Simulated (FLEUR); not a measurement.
# 1 ML Mn on Pd(111), fcc site, 3 substrate layers: parallel and opposed starts, part 3 of 3

Aim: find out whether 1 ML Mn on Pd(111), fcc site, 3 substrate layers carries moments, and which collinear order costs least.

FLEUR MaX-R8.1; PBE; all-electron FLAPW film, Dirac cores, scalar-relativistic bands.

So far, largest spin moment in the muffin-tin sphere (μB): step 2 (start 1: ferro +) 3.79; step 3 (start 2: antiferro q=(0,1/2,0) +-) 3.76.

### 5. A faulty input

An input with a fault is tried, to see how the program answers.

inp.xml reads:

```
<?xml version="1.0" encoding="UTF-8" standalone="no"?>
<fleurInput fleurInputVersion="0.39">
   <comment>
      MnPd3
   </comment>
   <calculationSetup>
      <cutoffs Kmax="3.6" Gmax="10.8" GmaxXC="10.8" numbands="0"/>
      <scfLoop itmax="75" minDistance="0.00002" maxIterBroyd="15" imix="Anderson" alpha="0.03" precondParam="0.0" spinf="2.0" sdNocoIR="T"/>
      <coreElectrons ctail="T" frcor="F" kcrel="0" coretail_lmax="0"/>
      <xcFunctional name="pbe" relativisticCorrections="F"/>
      <magnetism jspins="2"/>
      <soc l_soc="F" theta="0.0" phi="0.0" spav="F"/>
      <expertModes spex="0" secvar="F"/>
      <geometryOptimization l_f="F" forcealpha="1.0" forcemix="BFGS" epsdisp="0.00001" epsforce="0.00001"/>
      <ldaU l_linMix="F" mixParam="0.05" spinf="1.0"/>
   </calculationSetup>
   <cell>
      <bzIntegration valenceElectrons="63.0" mode="hist" fermiSmearingEnergy="0.00183747">
         <kPointListSelection listName="default-1"/>
         <xi:include xmlns:xi="http://www.w3.org/2001/XInclude" href="kpts.xml"> </xi:include>
      </bzIntegration>
      <xi:include xmlns:xi="http://www.w3.org/2001/XInclude" href="sym.xml"> </xi:include>
      <filmLattice scale="1.0" dVac="18.05" dTilda="20.55">
         <bravaisMatrixFilm>
            <row-1>    5.2019755482385133    -0.0000004337677346</row-1>
            <row-2>   -2.6009873984606005     4.5050431915226197</row-2>
         </bravaisMatrixFilm>
         <vacuumEnergyParameters vacuum="1" spinUp="-.25" spinDown="-.25"/>
         <vacuumEnergyParameters vacuum="2" spinUp="-.25" spinDown="-.25"/>
      </filmLattice>
   </cell>
   <atomSpecies>
      <species name="Palladium (Pd)" element="Pd" atomicNumber="46">
         <mtSphere radius="2.38" gridPoints="787" logIncrement="0.016"/>
         <atomicCutoffs lmax="8" lnonsphr="6"/>
         <electronConfig flipSpins="F">
            <coreConfig>(1s1/2) (2s1/2) (2p1/2) (2p3/2) (3s1/2) (3p1/2) (3p3/2) (4s1/2) (3d3/2) (3d5/2)</coreConfig>
            <valenceConfig>(4p1/2) (4p3/2) (5s1/2) (4d3/2) (4d5/2)</valenceConfig>
            <stateOccupation state="(5s1/2)" spinUp="0.500000" spinDown="0.500000"/>
            <stateOccupation state="(4d3/2)" spinUp="1.800000" spinDown="1.800000"/>
            <stateOccupation state="(4d5/2)" spinUp="2.700000" spinDown="2.700000"/>
         </electronConfig>
         <energyParameters s="5" p="5" d="4" f="4"/>
      </species>
      <species name="Manganese 3.500" element="Mn" atomicNumber="25">
         <mtSphere radius="2.38" gridPoints="787" logIncrement="0.015"/>
         <atomicCutoffs lmax="8" lnonsphr="6"/>
         <electronConfig flipSpins="F">
            <coreConfig>(1s1/2) (2s1/2) (2p1/2) (2p3/2)</coreConfig>
            <valenceConfig>(3s1/2) (3p1/2) (3p3/2) (4s1/2) (3d3/2) (3d5/2)</valenceConfig>
            <stateOccupation state="(3d3/2)" spinUp="1.25" spinDown="0.75"/>
            <stateOccupation state="(3d5/2)" spinUp="3.0" spinDown="0.0"/>
         </electronConfig>
         <energyParameters s="4" p="4" d="3" f="4"/>
      </species>
   </atomSpecies>
   <atomGroups>
      <atomGroup species="Palladium (Pd)">
         <filmPos label="                   1">.0000000000 .0000000000 -6.2467381531</filmPos>
         <force calculate="T" relaxXYZ="TTT"/>
      </atomGroup>
      <atomGroup species="Palladium (Pd)">
         <filmPos label="                   2">-1.000/3.000 1.000/3.000 -1.9993223353</filmPos>
         <force calculate="T" relaxXYZ="TTT"/>
      </atomGroup>
      <atomGroup species="Palladium (Pd)">
         <filmPos label="                   3">1.000/3.000 -1.000/3.000 2.2480545329</filmPos>
         <force calculate="T" relaxXYZ="TTT"/>
      </atomGroup>
      <atomGroup species="Manganese 3.500">
         <filmPos label="                   4">.0000000000 .0000000000 6.2467381531</filmPos>
         <force calculate="T" relaxXYZ="TTT"/>
      </atomGroup>
   </atomGroups>
   <output dos="F" band="F" slice="F">
      <bandDOS minEnergy="-.5*Htr" maxEnergy="0.5*Htr" sigma="0.015" storeEVData="T"/>
      <plotting iplot="0" polar="F">
         <plot TwoD="T" vec1="  1.0  0.0  0.0" vec2="  0.0  1.0  0.0" vec3="  0.0  0.0  1.0" zero="  0.0  0.0 -0.5" file="plot"/>
      </plotting>
      <moessbauerParams electricFieldGradient="F" isomerShift="F" coreHyperfine="F" valenceHyperfine="F"/>
   </output>
</fleurInput>
```

crystal.txt reads:

```
MnPd3
&input film=T cartesian=F /
2.75276691184  -0.00000022954  0.00000000000
-1.37638325713  2.38396619112  0.00000000000
0.00000000000  0.00000000000  1.00000000000
1.8897261246
1.0 1.0 1.0

4
46 0.00000000000  0.00000000000  -6.24673815310
46 0.66666666667  0.33333333333  -1.99932233531
46 0.33333333333  0.66666666667  2.24805453288
25 0.00000000000  0.00000000000  6.24673815310 : 3.500

&kpt div1=12 div2=12 div3=1 gamma=T /
```

On the command line:

```bash
$ OMP_NUM_THREADS=1 inpgen -f crystal.txt > inpgen.log  # inp.xml is then edited as shown
$ OMP_NUM_THREADS=1 mpirun -n 4 fleur_MPI > fleur.log
```

Log:

```text
[banner, memory and clock lines left out]
Welcome to FLEUR        (www.flapw.de)
      MaX-Release 8.1          (www.max-centre.eu)

 ========== k-point set info ==========
 Selected k-point list: default-1
 k-point list type: mesh
 0 x 0 x 0
 Number of k points: 20

 [... set-up left out ...]
 Iteration:     1   Distance:     178.95641722 me/bohr^3
 Iteration:     2   Distance:     169.65849848 me/bohr^3
 Iteration:     3   Distance:     158.17349235 me/bohr^3
 Iteration:     4   Distance:      83.07307859 me/bohr^3
 Iteration:     5   Distance:      74.26256339 me/bohr^3
 Iteration:     6   Distance:      67.19995583 me/bohr^3
 Iteration:     7   Distance:      60.67965627 me/bohr^3
 Iteration:     8   Distance:      52.09860370 me/bohr^3
 Iteration:     9   Distance:      39.22384398 me/bohr^3
 Iteration:    10   Distance:      21.62736995 me/bohr^3
[... 22 iterations left out ...]
 Iteration:    33   Distance:       0.00392839 me/bohr^3
 Iteration:    34   Distance:       0.00242346 me/bohr^3
 Iteration:    35   Distance:       0.00113369 me/bohr^3
 Iteration:    36   Distance:       0.00094745 me/bohr^3
 Iteration:    37   Distance:       0.00043340 me/bohr^3
 Iteration:    38   Distance:       0.00016426 me/bohr^3
 Iteration:    39   Distance:       0.00006955 me/bohr^3
 Iteration:    40   Distance:       0.00005286 me/bohr^3
 Iteration:    41   Distance:       0.00002499 me/bohr^3
 Iteration:    42   Distance:       0.00000676 me/bohr^3

 ********************************************************************
 Run finished successfully
 Stop message:
   all done
 ********************************************************************

--- out.xml (last complete iteration) ---
<iteration numberForCurrentRun="   42" overallNumber="   42">
         [... left out ...]
         <bandgap value="0.0864419124" units="eV"/>
         <sumValenceSingleParticleEnergies value="-60.9702806868" units="Htr"/>
         <FermiEnergy value="-0.1444954162" units="Htr"/>
         [... left out ...]
         <magneticMomentsInMTSpheres units="muBohr">
            <globalMagMoment atomType="1" vec="0.00000   0.00000   0.00000"/>
            <globalMagMoment atomType="2" vec="0.00000   0.00000   0.00000"/>
            <globalMagMoment atomType="3" vec="0.00000   0.00000   0.00000"/>
            <globalMagMoment atomType="4" vec="0.00000   0.00000   0.00000"/>
         </magneticMomentsInMTSpheres>
         [... left out ...]
         <totalEnergy value="   -16237.2478709343" units="Htr">
            <sumOfEigenvalues value="    -9961.8323132450">
               <coreElectrons value="-9900.8620325582"/>
               <valenceElectrons value="-60.9702806868"/>
            </sumOfEigenvalues>
         [... left out ...]
            <freeEnergy value="-16237.2485890152"/>
            <extrapolationTo0K value="-16237.2482299747"/>
         </totalEnergy>
         <densityConvergence units="me/bohr^3">
            <chargeDensity spin="1" distance="0.0000044547"/>
            <chargeDensity spin="2" distance="0.0000042162"/>
            <overallChargeDensity distance="0.0000067602"/>
            <spinDensity distance="0.0000054351"/>
         </densityConvergence>
      </iteration>
```

The job ended after 91 s (4 MPI ranks of Arm Neoverse V1, shared host; peak memory 0.37 GiB; 6 min of CPU time).

The run converged, but its input is faulty, so its numbers are not to be trusted.

The fault in the input: semicore states without local orbitals.

Side by side:

```tsv
quantity	this run	first run	difference
largest moment (μB)	0	3.7938	-3.79
magnetization (μB)	0	3.9658	-3.97
free energy (eV)	-441838.04	-443538.64	1701
```

One result that differs is the largest moment, 0 μB against 3.79 μB.

Semicore states counted as valence have no basis functions without local orbitals, so their electrons fill higher states.

### 6. Ranking

Free energies are divided by the number of seeded atoms, so that cells of unlike size compare. Wavevectors q in the names are fractions of the primitive cell's reciprocal vectors.

Orders:

```tsv
start	final state	typed order kept	energy over the lowest (meV a seeded atom)	largest sphere moment (μB)	net moment (μB a primitive cell)	mesh matched	CPU time (s)
ferro +	ferromagnetic, with opposed induced moments	yes	254.4	3.794	3.966	yes	585.5
antiferro q=(0,1/2,0) +-	antiferromagnetic	yes	0	3.756	0	yes	5270
no spin polarisation	non-magnetic	-	1174	0	0	yes	240.8
```

### 7. Spin–orbit coupling, moments along z

Spin–orbit coupling ties the spins to the lattice and lets orbital moments form.

A new self-consistent run of the start antiferro q=(0,1/2,0) +-, with the moments along z. The k list default-1 (kpts.xml, not shown) is a Γ-centred 12×6×1 mesh.

inp.xml reads:

```
<?xml version="1.0" encoding="UTF-8" standalone="no"?>
<fleurInput fleurInputVersion="0.39">
   <comment>
      MnPd3
   </comment>
   <calculationSetup>
      <cutoffs Kmax="3.6" Gmax="10.8" GmaxXC="10.8" numbands="286"/>
      <scfLoop itmax="120" minDistance="0.00002" maxIterBroyd="15" imix="Anderson" alpha="0.03" precondParam="0.0" spinf="2.0" sdNocoIR="T"/>
      <coreElectrons ctail="T" frcor="F" kcrel="0" coretail_lmax="0"/>
      <xcFunctional name="pbe" relativisticCorrections="F"/>
      <magnetism jspins="2"/>
      <soc l_soc="T" theta="0.0" phi="0.0" spav="F"/>
      <expertModes spex="0" secvar="F"/>
      <geometryOptimization l_f="F" forcealpha="1.0" forcemix="BFGS" epsdisp="0.00001" epsforce="0.00001"/>
      <ldaU l_linMix="F" mixParam="0.05" spinf="1.0"/>
   </calculationSetup>
   <cell>
      <bzIntegration valenceElectrons="126.0" mode="hist" fermiSmearingEnergy="0.00183747">
         <kPointListSelection listName="default-1"/>
         <xi:include xmlns:xi="http://www.w3.org/2001/XInclude" href="kpts.xml"> </xi:include>
      </bzIntegration>
      <xi:include xmlns:xi="http://www.w3.org/2001/XInclude" href="sym.xml"> </xi:include>
      <filmLattice scale="1.0" dVac="18.05" dTilda="20.55">
         <bravaisMatrixFilm>
            <row-1>    5.2019757148367676    -0.0000006099657985</row-1>
            <row-2>   -5.2019746583475834     9.0100862706821250</row-2>
         </bravaisMatrixFilm>
         <vacuumEnergyParameters vacuum="1" spinUp="-.25" spinDown="-.25"/>
         <vacuumEnergyParameters vacuum="2" spinUp="-.25" spinDown="-.25"/>
      </filmLattice>
   </cell>
   <atomSpecies>
      <species name="Palladium (Pd)" element="Pd" atomicNumber="46">
         <mtSphere radius="2.38" gridPoints="787" logIncrement="0.016"/>
         <atomicCutoffs lmax="8" lnonsphr="6"/>
         <electronConfig flipSpins="F">
            <coreConfig>(1s1/2) (2s1/2) (2p1/2) (2p3/2) (3s1/2) (3p1/2) (3p3/2) (4s1/2) (3d3/2) (3d5/2)</coreConfig>
            <valenceConfig>(4p1/2) (4p3/2) (5s1/2) (4d3/2) (4d5/2)</valenceConfig>
            <stateOccupation state="(5s1/2)" spinUp="0.500000" spinDown="0.500000"/>
            <stateOccupation state="(4d3/2)" spinUp="1.800000" spinDown="1.800000"/>
            <stateOccupation state="(4d5/2)" spinUp="2.700000" spinDown="2.700000"/>
         </electronConfig>
         <energyParameters s="5" p="5" d="4" f="4"/>
         <lo type="SCLO" l="1" n="4" eDeriv="0"/>
      </species>
      <species name="Manganese 3.500" element="Mn" atomicNumber="25">
         <mtSphere radius="2.38" gridPoints="787" logIncrement="0.015"/>
         <atomicCutoffs lmax="8" lnonsphr="6"/>
         <electronConfig flipSpins="F">
            <coreConfig>(1s1/2) (2s1/2) (2p1/2) (2p3/2)</coreConfig>
            <valenceConfig>(3s1/2) (3p1/2) (3p3/2) (4s1/2) (3d3/2) (3d5/2)</valenceConfig>
            <stateOccupation state="(3d3/2)" spinUp="1.25" spinDown="0.75"/>
            <stateOccupation state="(3d5/2)" spinUp="3.0" spinDown="0.0"/>
         </electronConfig>
         <energyParameters s="4" p="4" d="3" f="4"/>
         <lo type="SCLO" l="0" n="3" eDeriv="0"/>
         <lo type="SCLO" l="1" n="3" eDeriv="0"/>
      </species>
      <species name="Manganese -3.500" element="Mn" atomicNumber="25">
         <mtSphere radius="2.38" gridPoints="787" logIncrement="0.015"/>
         <atomicCutoffs lmax="8" lnonsphr="6"/>
         <electronConfig flipSpins="F">
            <coreConfig>(1s1/2) (2s1/2) (2p1/2) (2p3/2)</coreConfig>
            <valenceConfig>(3s1/2) (3p1/2) (3p3/2) (4s1/2) (3d3/2) (3d5/2)</valenceConfig>
            <stateOccupation state="(3d3/2)" spinUp="0.75" spinDown="1.25"/>
            <stateOccupation state="(3d5/2)" spinUp="0.0" spinDown="3.0"/>
         </electronConfig>
         <energyParameters s="4" p="4" d="3" f="4"/>
         <lo type="SCLO" l="0" n="3" eDeriv="0"/>
         <lo type="SCLO" l="1" n="3" eDeriv="0"/>
      </species>
   </atomSpecies>
   <atomGroups>
      <atomGroup species="Palladium (Pd)">
         <filmPos label="                   1">.0000000000 .0000000000 -6.2467381531</filmPos>
         <force calculate="T" relaxXYZ="TTT"/>
      </atomGroup>
      <atomGroup species="Palladium (Pd)">
         <filmPos label="                   2">.0000000000 1.000/2.000 -6.2467381531</filmPos>
         <force calculate="T" relaxXYZ="TTT"/>
      </atomGroup>
      <atomGroup species="Palladium (Pd)">
         <filmPos label="                   3">-1.000/3.000 1.000/6.000 -1.9993223353</filmPos>
         <force calculate="T" relaxXYZ="TTT"/>
      </atomGroup>
      <atomGroup species="Palladium (Pd)">
         <filmPos label="                   4">-1.000/3.000 -1.000/3.000 -1.9993223353</filmPos>
         <force calculate="T" relaxXYZ="TTT"/>
      </atomGroup>
      <atomGroup species="Palladium (Pd)">
         <filmPos label="                   5">1.000/3.000 1.000/3.000 2.2480545329</filmPos>
         <force calculate="T" relaxXYZ="TTT"/>
      </atomGroup>
      <atomGroup species="Palladium (Pd)">
         <filmPos label="                   6">1.000/3.000 -1.000/6.000 2.2480545329</filmPos>
         <force calculate="T" relaxXYZ="TTT"/>
      </atomGroup>
      <atomGroup species="Manganese 3.500">
         <filmPos label="                   7">.0000000000 .0000000000 6.2467381531</filmPos>
         <force calculate="T" relaxXYZ="TTT"/>
      </atomGroup>
      <atomGroup species="Manganese -3.500">
         <filmPos label="                   8">.0000000000 1.000/2.000 6.2467381531</filmPos>
         <force calculate="T" relaxXYZ="TTT"/>
      </atomGroup>
   </atomGroups>
   <output dos="F" band="F" slice="F">
      <bandDOS minEnergy="-.5*Htr" maxEnergy="0.5*Htr" sigma="0.015" storeEVData="T"/>
      <plotting iplot="0" polar="F">
         <plot TwoD="T" vec1="  1.0  0.0  0.0" vec2="  0.0  1.0  0.0" vec3="  0.0  0.0  1.0" zero="  0.0  0.0 -0.5" file="plot"/>
      </plotting>
      <moessbauerParams electricFieldGradient="F" isomerShift="F" coreHyperfine="F" valenceHyperfine="F"/>
   </output>
</fleurInput>
```

crystal.txt reads:

```
MnPd3
&input film=T cartesian=F /
2.75276700000  -0.00000032278  0.00000000000
-2.75276644093  4.76793232278  0.00000000000
0.00000000000  0.00000000000  1.00000000000
1.8897261246
1.0 1.0 1.0

8
46 0.00000000000  0.00000000000  -6.24673815310
46 0.00000000000  0.50000000000  -6.24673815310
46 0.66666650000  0.16666650000  -1.99932233531
46 0.66666650000  0.66666650000  -1.99932233531
46 0.33333350000  0.33333350000  2.24805453288
46 0.33333350000  0.83333350000  2.24805453288
25 0.00000000000  0.00000000000  6.24673815310 : 3.500
25 0.00000000000  0.50000000000  6.24673815310 : -3.500

&soc 0.0000000 0.0000000 /
&kpt div1=12 div2=6 div3=1 gamma=T /
```

Log:

```text
[banner, memory and clock lines left out]
Welcome to FLEUR        (www.flapw.de)
      MaX-Release 8.1          (www.max-centre.eu)

 ========== k-point set info ==========
 Selected k-point list: default-1
 k-point list type: mesh
 12 x 6 x 1
 Number of k points: 72

 [... set-up left out ...]
 Iteration:     1   Distance:      56.43489907 me/bohr^3
 Iteration:     2   Distance:      73.61685139 me/bohr^3
 Iteration:     3   Distance:      21.55179375 me/bohr^3
 Iteration:     4   Distance:      12.52431006 me/bohr^3
 Iteration:     5   Distance:      11.18216399 me/bohr^3
 Iteration:     6   Distance:      10.18250509 me/bohr^3
 Iteration:     7   Distance:       7.15885968 me/bohr^3
 Iteration:     8   Distance:       5.07227715 me/bohr^3
 Iteration:     9   Distance:       5.13808564 me/bohr^3
 Iteration:    10   Distance:       3.80401154 me/bohr^3
[... 34 iterations left out ...]
 Iteration:    45   Distance:       0.00104105 me/bohr^3
 Iteration:    46   Distance:       0.00067881 me/bohr^3
 Iteration:    47   Distance:       0.00044322 me/bohr^3
 Iteration:    48   Distance:       0.00026966 me/bohr^3
 Iteration:    49   Distance:       0.00015945 me/bohr^3
 Iteration:    50   Distance:       0.00011726 me/bohr^3
 Iteration:    51   Distance:       0.00011380 me/bohr^3
 Iteration:    52   Distance:       0.00009662 me/bohr^3
 Iteration:    53   Distance:       0.00007287 me/bohr^3
 Iteration:    54   Distance:       0.00001761 me/bohr^3

 ********************************************************************
 Run finished successfully
 Stop message:
   all done
 ********************************************************************

--- out.xml (last complete iteration) ---
<iteration numberForCurrentRun="   54" overallNumber="   54">
         [... left out ...]
         <bandgap value="0.0025772046" units="eV"/>
         <sumValenceSingleParticleEnergies value="-126.7316605873" units="Htr"/>
         <FermiEnergy value="-0.1661172364" units="Htr"/>
         [... left out ...]
         <magneticMomentsInMTSpheres units="muBohr">
            <globalMagMoment atomType="1" vec="0.00000   0.00000   0.00477"/>
            <globalMagMoment atomType="2" vec="0.00000   0.00000  -0.00476"/>
            <globalMagMoment atomType="3" vec="0.00000   0.00000   0.06096"/>
            <globalMagMoment atomType="4" vec="0.00000   0.00000  -0.06095"/>
            <globalMagMoment atomType="5" vec="0.00000   0.00000  -0.05254"/>
            <globalMagMoment atomType="6" vec="0.00000   0.00000   0.05254"/>
            <globalMagMoment atomType="7" vec="0.00000   0.00000   3.75378"/>
            <globalMagMoment atomType="8" vec="0.00000   0.00000  -3.75378"/>
         </magneticMomentsInMTSpheres>
         <orbitalMomentsInMTSpheres units="muBohr">
[... rest left out ...]
```

Wall time 88 min (4 MPI ranks); peak memory 2.6 GiB.

Spin moment in the muffin-tin sphere by atom:

```tsv
atom	spin moment in the muffin-tin sphere (μB)
Pd1	0.00
Pd2	0.00
Pd3	0.06
Pd4	-0.06
Pd5	-0.05
Pd6	0.05
Mn7	3.75
Mn8	-3.75
```

This step gave:

* free energy: -887078.6120 eV
* program's band gap on this mesh (in a metal only a level spacing): 0.002577 eV
* magnetization: 0 μB
* final state: antiferromagnetic
* orbital moment along the spin: 0.01261 μB

Orbital moment in the sphere, along the spin axis by atom:

```tsv
atom	orbital moment in the sphere, along the spin axis (μB)
Pd1	0.0015
Pd2	-0.0015
Pd3	0.0060
Pd4	-0.0060
Pd5	0.0008
Pd6	-0.0008
Mn7	0.0126
Mn8	-0.0126
```

### 8. Results

```
lowest state found                                                          : antiferromagnetic (typed antiferro q=(0,1/2,0) +-)
largest site spin moment                                                    : 3.76 μB
next finished state                                                         : ferromagnetic, with opposed induced moments, 254 meV a seeded atom higher
energy gained by spin polarisation                                          : 1174 meV a seeded atom
orbital moment on the atom of largest spin, along its spin (spin–orbit run) : 0.0126 μB
```

In words: The lowest state found is antiferromagnetic, reached from the start antiferro q=(0,1/2,0) +-, with moments up to 3.76 μB. The next finished state costs 254 meV a seeded atom. Forming the largest moments gains far more than ordering them, so they should outlast the ordering temperature. On the atom of largest spin the orbital moment is almost quenched. This is the lowest of 3 finished starts, no proof of the ground state. A substrate of 3 unrelaxed layers is a model; thickness and relaxation can move these numbers.

[Logs and program files are shortened in this print: banners, set-up blocks, solver, clock and traceback lines can be left out without a mark of their own.]

[Logs are printed without paths, hosts, clocks, repeated set-up lines and the standing remarks that a program may print on its own settings, such as how far it seeks lower states.]

[Hosts, paths, dates, database ids (printed as entryN), source tags and the programs' standing remarks are cut or masked in the printed files.]

[Where a cell is said to come from a database of computed structures, the database is the Materials Project.]
